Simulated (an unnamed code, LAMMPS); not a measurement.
# Glassy 77Na2O-23TiO2 (mol %) (66 atoms): cheaper and dearer calculations compared, part 2 of 2

Aim: see how far forces, energy, pressure and gap of glassy 77Na2O-23TiO2 (mol %) (66 atoms) move when the settings change, and what each change costs. A setting counts as converged where the r.m.s. difference of forces stays under 1 % of the r.m.s. force.

unnamed code; Kohn-Sham DFT, PBE, PAW (set soft_2), plane waves.

The cell: 34 Na, 5 Ti and 27 O. The quench rate of 10 K/ps is many orders above laboratory rates. The starting topology of bonds comes from the classical model. The Brillouin zone is sampled at Γ only, in a cell whose shortest periodic width is 9 Å.

So far. Step 8 (Functional HSE06): Forces differ from the reference by 121 meV/Å r.m.s., 12 % of their size; the pressure by -3.4 GPa and the gap by +1.5 eV. It took 2.4 min and 22 cycles; the reference's time can't be set against it, since the two runs asked for unlike analyses. Step 9 (Cutoff 250 eV): Forces differ from the reference by 158 meV/Å r.m.s., 16 % of their size, far over a tolerance of 1 %; the energy by +1120 meV/atom, the pressure by -0.12 GPa and the gap by -0.085 eV.

**11. What the reference run shows**

The comparisons rest on this run, so its electronic structure is set out here.

Neighbours are counted within 2.83 Å (Na-O), 2.64 Å (O-Ti).

Length of the force by element and coordination:

```csv
element,coordination,atoms,mean length of the force (eV/Å),spread,least,most
Na,all,34,0.951,0.432,0.277,2.12
Na,4,21,1.05,0.452,0.393,2.12
Na,5,11,0.793,0.368,0.277,1.38
Na,6,2,0.755,0.0873,0.668,0.842
O,all,27,1.91,0.990,0.397,4.17
O,5,6,2.15,0.809,1.05,3.54
O,6,6,2.26,1.06,1.11,4.17
O,7,13,1.80,0.963,0.397,3.34
O,9,2,0.796,0.0079,0.788,0.804
Ti,all,5,2.15,0.612,1.15,2.79
Ti,4,2,2.10,0.358,1.75,2.46
Ti,5,2,1.97,0.819,1.15,2.79
Ti,6,1,2.61,0,2.61,2.61
```

Intrinsic-atomic-orbital charges by element and coordination:

```csv
element,coordination,atoms,mean charge (e),spread,least,most
Na,all,34,0.716,0.0083,0.698,0.733
Na,4,21,0.717,0.0082,0.698,0.73
Na,5,11,0.716,0.0089,0.701,0.733
Na,6,2,0.715,0.0041,0.711,0.719
O,all,27,-1.12,0.147,-1.43,-0.925
O,5,6,-0.994,0.0448,-1.06,-0.925
O,6,6,-1.08,0.149,-1.38,-0.965
O,7,13,-1.15,0.106,-1.39,-1.05
O,9,2,-1.42,0.0078,-1.43,-1.41
Ti,all,5,1.18,0.0586,1.09,1.24
Ti,4,2,1.11,0.0248,1.09,1.14
Ti,5,2,1.21,0.0221,1.19,1.23
Ti,6,1,1.24,0,1.24,1.24
```

States in the cell by windows of 1 eV, zero at the Fermi level; the larger projections on atomic orbitals stand beside the total:

```csv
from (eV),to (eV),total,O p,Ti d,Na s,O s
-18,-17,24.3,0.0,1.0,1.0,20.6
-17,-16,25.3,0.0,0.6,1.2,22.8
-16,-15,2.6,0.0,0.0,0.2,2.4
-15,-6,0.0,0.0,0.0,0.0,0.0
-6,-5,0.6,0.4,0.1,0.1,0.0
-5,-4,38.3,28.1,6.6,2.6,0.2
-4,-3,43.4,36.6,3.1,1.8,0.4
-3,-2,43.4,39.9,0.7,1.6,0.2
-2,-1,35.3,33.5,0.3,0.6,0.1
-1,0,1.0,1.0,0.0,0.0,0.0
0,1,1.4,0.1,0.0,0.9,0.3
1,2,0.6,0.0,0.0,0.4,0.1
2,3,16.8,2.2,9.4,3.6,0.5
3,4,26.0,4.5,12.4,6.1,1.0
4,5,19.3,3.5,6.8,5.6,0.7
```

Between -26 and -18 eV lie 206 more states.

The stored curve holds about 420 of the 528 electrons; the rest, give or take the few that broadening carries across the Fermi level, lie in deeper levels below its range.

The levels nearest the highest filled one (over half full), pooled over k-points and spins:

```csv
level less the highest filled one (eV),occupation
-0.399,2
-0.373,2
-0.284,2
-0.231,2
-0.097,2
0,2
1.97,0
3.15,0
3.41,0
3.48,0
3.53,0
3.64,0
```

ELF in the bc plane at fractional x = 0.470, with atoms of Na and Ti and O within 0.2 Å of it. It is the smooth field of the valence electrons, not physical close to the nuclei.

Values, 13 rows by 16 columns, each cell a mean:
```
0.37 0.16 0.07 0.53 0.55 0.26 0.02 0.10 0.34 0.23 0.04 0.09 0.24 0.16 0.09 0.30
0.63 0.31 0.04 0.37 0.42 0.16 0.14 0.17 0.55 0.47 0.05 0.26 0.42 0.19 0.13 0.48
0.36 0.21 0.03 0.04 0.25 0.61 0.74 0.46 0.14 0.07 0.04 0.13 0.17 0.44 0.46 0.27
0.11 0.04 0.12 0.12 0.42 0.76 0.55 0.78 0.36 0.03 0.06 0.18 0.19 0.52 0.42 0.24
0.46 0.12 0.51 0.47 0.21 0.67 0.77 0.62 0.15 0.35 0.21 0.15 0.16 0.16 0.39 0.61
0.50 0.10 0.48 0.48 0.14 0.16 0.27 0.15 0.17 0.56 0.41 0.04 0.07 0.20 0.63 0.74
0.18 0.03 0.06 0.14 0.29 0.27 0.08 0.04 0.10 0.15 0.12 0.04 0.02 0.04 0.15 0.28
0.10 0.04 0.20 0.62 0.77 0.78 0.44 0.14 0.60 0.74 0.68 0.26 0.03 0.04 0.07 0.17
0.55 0.13 0.21 0.73 0.65 0.68 0.48 0.20 0.73 0.60 0.79 0.46 0.05 0.27 0.65 0.73
0.77 0.21 0.05 0.29 0.62 0.48 0.36 0.45 0.41 0.70 0.65 0.22 0.10 0.61 0.76 0.65
0.62 0.08 0.24 0.09 0.06 0.07 0.39 0.55 0.22 0.13 0.08 0.18 0.10 0.38 0.76 0.77
0.22 0.03 0.08 0.04 0.07 0.09 0.16 0.14 0.11 0.19 0.10 0.45 0.29 0.07 0.34 0.36
0.05 0.04 0.02 0.09 0.12 0.05 0.11 0.08 0.11 0.25 0.11 0.08 0.05 0.02 0.03 0.04
```
Columns run along b (9.3 Å), rows up along c (9.3 Å). Atoms in or near the plane, at fractional coordinates: Na at (0.18, 0.61), Ti at (0.87, 0.75), O at (0.30, 0.35), O at (0.39, 0.72), O at (0.59, 0.33), O at (0.94, 0.25).

Valence density in the bc plane at fractional x = 0.470, with atoms of Na and Ti and O within 0.2 Å of it. It is the smooth field of the valence electrons, not physical close to the nuclei.

Ten steps, logarithmic in the rise over the least value, from '0' (0 e/Å³) to '9' (12 e/Å³), each cell a mean:
```
00001587400012320000000000
11001699510036741001111111
22101476310037851001221122
22100122111124530011234433
21000001234321100001368863
10000002467631000011489973
10001112588742000011378862
10136632477641111111246543
21269962345421354211112344
21279962122111477310012344
21136631000001365200001233
00001110000000122100000111
00000012210000111000000000
00000134431001333100010000
00001257763113565310000111
21001368863225787420001233
42001257753335787420013566
52100134435664554210014788
52111111236875322100013677
31123210125774211122112454
10012100123442111244201122
00000000112221111244200000
00000000011111111122100000
00000122100001111000000000
```
Columns run along b (9.3 Å), rows up along c (9.3 Å). Atoms in or near the plane, at fractional coordinates: Na at (0.18, 0.61), Ti at (0.87, 0.75), O at (0.30, 0.35), O at (0.39, 0.72), O at (0.59, 0.33), O at (0.94, 0.25).

Mean intrinsic-atomic-orbital charges: Na +0.72, O -1.12, Ti +1.18 e. The largest share in the top eV of filled states is O p (97 % of the projected weight), and in the lowest eV of empty states Na s (65 % of the projected weight).

**12. Structure statistics**

These statistics describe the geometry on which the runs were made.

Density 2.97 g/cm³, 12.31 Å³ an atom.

Pair distribution functions g(r), in bins of 0.2 Å:

```csv
r (Å),total,Na-Na,Na-O,Na-Ti,O-O,O-Ti,Ti-Ti
1.70,0.39,0.00,0.00,0.00,0.00,6.20,0.00
1.90,0.50,0.00,0.00,0.00,0.00,8.09,0.00
2.10,0.66,0.13,1.16,0.00,0.00,2.25,0.00
2.30,2.00,1.16,4.03,0.00,0.00,0.00,0.00
2.50,1.69,1.44,2.96,0.00,0.41,0.00,0.00
2.70,1.19,1.91,0.99,0.25,1.46,0.00,0.00
2.90,1.27,1.80,0.63,1.32,2.46,0.28,0.00
3.10,0.84,1.29,0.41,2.57,0.63,0.00,2.83
3.30,0.78,0.72,0.61,2.63,0.57,0.44,0.00
3.50,0.88,0.88,0.40,1.42,2.10,0.19,0.00
3.70,0.67,0.45,0.52,0.97,1.42,0.34,0.00
3.90,0.83,0.62,0.55,1.87,1.60,0.31,0.00
4.10,1.08,1.10,0.84,2.25,1.17,1.00,0.00
4.30,1.12,1.30,1.35,1.25,0.48,0.52,0.00
4.50,1.12,0.99,1.46,0.47,0.65,1.53,1.32
```

Bonds by pair of elements; cutoffs follow the first minimum of g(r), held within bounds set by covalent radii, and pairs that aren't listed don't count as bonded:

```csv
pair A-B,cutoff (Å),bonds,mean length (Å),spread (Å),shortest (Å),B about A,A about B
Na-O,2.83,151,2.41,0.169,2.06,4.44,5.59
O-Ti,2.64,24,1.87,0.107,1.72,0.889,4.8
```

How many atoms have how many bonded neighbours:

```csv
element,mean,4,5,6,7,9
Na,4.44,21,11,2,0,0
O,6.48,0,6,6,13,2
Ti,4.8,2,2,1,0,0
```

For some of the pairs, g(r) has its first main peak near 2.8 Å (Na-Na), 2.4 Å (Na-O), 3.2 Å (Na-Ti) and 1.8 Å (O-Ti). By these cutoffs 62 % of Na atoms have 4, 48 % of O atoms have 7 and 40 % of Ti atoms have 4 and as many 5 bonded neighbours.

Local excerpt of 13 atoms (numbers count through the whole input) about O63, which has 5 bonded neighbours where the commonest count for O is 7; x, y, z are measured from there.

```csv
atom,x,y,z,distance (Å),bonds,intrinsic-atomic-orbital charge (e),Fx,Fy,Fz (eV/Å)
O63,0.00,0.00,0.00,0.00,5,-1.02,0.06,1.58,0.66
Ti36,-0.52,-1.62,-0.56,1.79,4,1.14,-0.93,0.16,-2.27
Na33,0.86,1.18,-1.68,2.23,4,0.72,0.73,-0.61,-0.07
Na10,-1.20,0.63,1.78,2.24,4,0.73,-0.11,-0.43,0.08
Na13,-2.04,0.67,-1.02,2.37,5,0.73,0.14,-1.02,0.26
Na16,1.88,0.85,1.17,2.38,4,0.72,-0.18,-0.25,-1.00
O49,0.96,-2.48,-1.04,2.86,6,-1.01,1.51,-0.83,-0.57
O45,-1.44,-2.42,0.64,2.89,5,-0.93,-0.98,-1.45,2.03
O52,-1.77,-1.39,-1.98,3.00,7,-1.08,-0.38,0.09,-0.06
O50,0.72,1.30,2.99,3.34,7,-1.20,0.63,-0.36,-0.64
Na15,-0.34,2.87,1.94,3.48,4,0.71,0.32,0.81,0.59
Na25,1.14,-0.97,3.16,3.50,4,0.72,-0.44,-1.10,0.73
O51,-1.05,1.55,-2.96,3.50,7,-1.09,-1.28,0.73,1.89
```

The column of bonds counts only the pairs Na-O within 2.83 Å, O-Ti within 2.64 Å; other neighbours, such as metal atoms beside each other in a compound, aren't counted, and periodic images can show an atom twice.

**13. What came out**

```
free energy per atom                             : -1187.7556 eV/atom
pressure                                         : 8.92 GPa
r.m.s. force component                           : 0.9707 eV/Å
gap (highest filled to lowest empty level) : 1.969 eV
wall time of the 7 DFT runs                      : 6 min
```

No finished run tests a higher cutoff or a denser k-mesh on its own, so convergence there is open. Of the numerical variants, support functions low (0.13 %) stays within 1 % of the reference; cutoff 250 eV (16 %) lies over 1 %. Among the changes of functional, dispersion, potentials or spin set against this reference, functional HSE06 moves the forces most, by 121 meV/Å r.m.s. (12 %). At 66 atoms the run with support functions low takes roughly 12 times the time of plane waves (whose run also made extra analyses, so the like-for-like ratio is larger), in 12 SCF cycles against 11. Differences between support functions and plane waves include what basis error the plane-wave run still has. The gap changes by +1.46 eV with HSE06.

In the run with charge +1 (spin polarised): the cell holds a total moment of 0.997 μB. In the reference run: the highest filled and lowest empty levels differ by 1.97 eV (at Γ alone); a semilocal functional tends to put such gaps too low. In a disordered cell it changes from sample to sample, and tail or defect levels can set it. By these cutoffs 62 % of Na atoms have 4, 48 % of O atoms have 7 and 40 % of Ti atoms have 4 and as many 5 bonded neighbours.

Caveats: The force components of 0.97 eV/Å r.m.s. reflect the temperature of the frame as well as the gap between the generating potential and DFT. The stress is far from hydrostatic: its diagonal is 7.5, 11.8, 7.5 GPa, compression counted positive. The classical run held zero pressure, yet DFT finds 8.9 GPa in this frame, which points to a density or bond lengths far off those of this functional. Charged cells carry a uniform neutralising background, with no correction for images.

Measured cost of this study's runs, whether or not they are used above (Na34Ti5O27, 66 atoms), on shared hosts:

| program | run | level | charge | k-mesh | cutoff | hardware | wall time |
| --- | --- | --- | --- | --- | --- | --- | --- |
| unnamed code | SCF and DOS | PBE | 0 | 1×1×1 | 420 eV | 4 threads of Arm Neoverse V2 | 11 s |
| unnamed code | SCF and DOS | PBE, low-accuracy support functions | 0 | 1×1×1 | 420 eV | 4 threads of Arm Neoverse V2 | 2 min |
| unnamed code | SCF and DOS | PBE, spin-polarised | +1 | 1×1×1 | 420 eV | 4 threads of Arm Neoverse V2 | 35 s |
| unnamed code | SCF and DOS | r2SCAN | 0 | 1×1×1 | 500 eV | 4 threads of Arm Neoverse V2 | 30 s |
| unnamed code | SCF and DOS | RPBE | 0 | 1×1×1 | 420 eV | 4 threads of Arm Neoverse V2 | 9.9 s |
| unnamed code | SCF and DOS | HSE06 | 0 | 1×1×1 | 420 eV | 4 threads of Arm Neoverse V2 | 2.4 min |
| unnamed code | SCF and DOS (altered settings) | PBE | 0 | 1×1×1 | 250 eV | 4 threads of Arm Neoverse V2 | 6.2 s |

[Logs are printed without paths, hosts, clocks, repeated set-up lines and the standing remarks that a program may print on its own settings, such as how far it seeks lower states.]

[Hosts, paths, dates, database ids (printed as entryN), source tags and the programs' standing remarks are cut or masked in the printed files.]
